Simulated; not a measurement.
```xyz
6
Lattice="6.567 0.000 0.000 0.000 6.567 0.000 0.000 0.000 6.567" Properties=species:S:1:pos:R:3 pbc="T T T" subject="SnPb2 (model cell, started as cuprite): phonons and vibrational spectra" method="DFT PBEsol, scalar-relativistic, plane waves, norm-conserving pseudopotentials" program="unnamed code" settings="cutoff 979.61 eV, 6×6×6 k-mesh, Methfessel-Paxton occupations, smearing width 0.2 eV" cost="1 run, 4.9 min in all on 8 threads of Arm Neoverse N1, shared host (the runs of this entry)" notes="The structure was built from a prototype and need not be the compound’s stable phase. With no gap, or one that is small against the smearing, the frequencies hang on the k mesh and the smearing, most of all near Kohn anomalies. Spin-orbit coupling is left out, which can matter for the heavy elements here. The starting cell was built on a prototype and not taken from a measurement, so the phase need not exist. These are harmonic frequencies at zero temperature: anharmonic shifts, linewidths and thermal expansion are left out." space_group_within_0p01_a="Pn-3m" volume_per_atom="47.2 Å³" electronic_character="no gap on this mesh" highest_optical_mode_at_the_zone_centre_no_lo_to_term="158 cm⁻¹" lowest_optical_zone_centre_mode="-51.8 cm⁻¹" imaginary_modes_at_gamma_the_only_wavevector_solved="yes"
Sn    0.000    0.000    0.000
Sn    3.284    3.284    3.284
Pb    1.642    1.642    1.642
Pb    4.925    4.925    1.642
Pb    4.925    1.642    4.925
Pb    1.642    4.925    4.925
```

[Logs are printed without paths, hosts, clocks, repeated set-up lines and the standing remarks that a program may print on its own settings, such as how far it seeks lower states.]

[Hosts, paths, dates, database ids (printed as entryN), source tags and the programs' standing remarks are cut or masked in the printed files.]
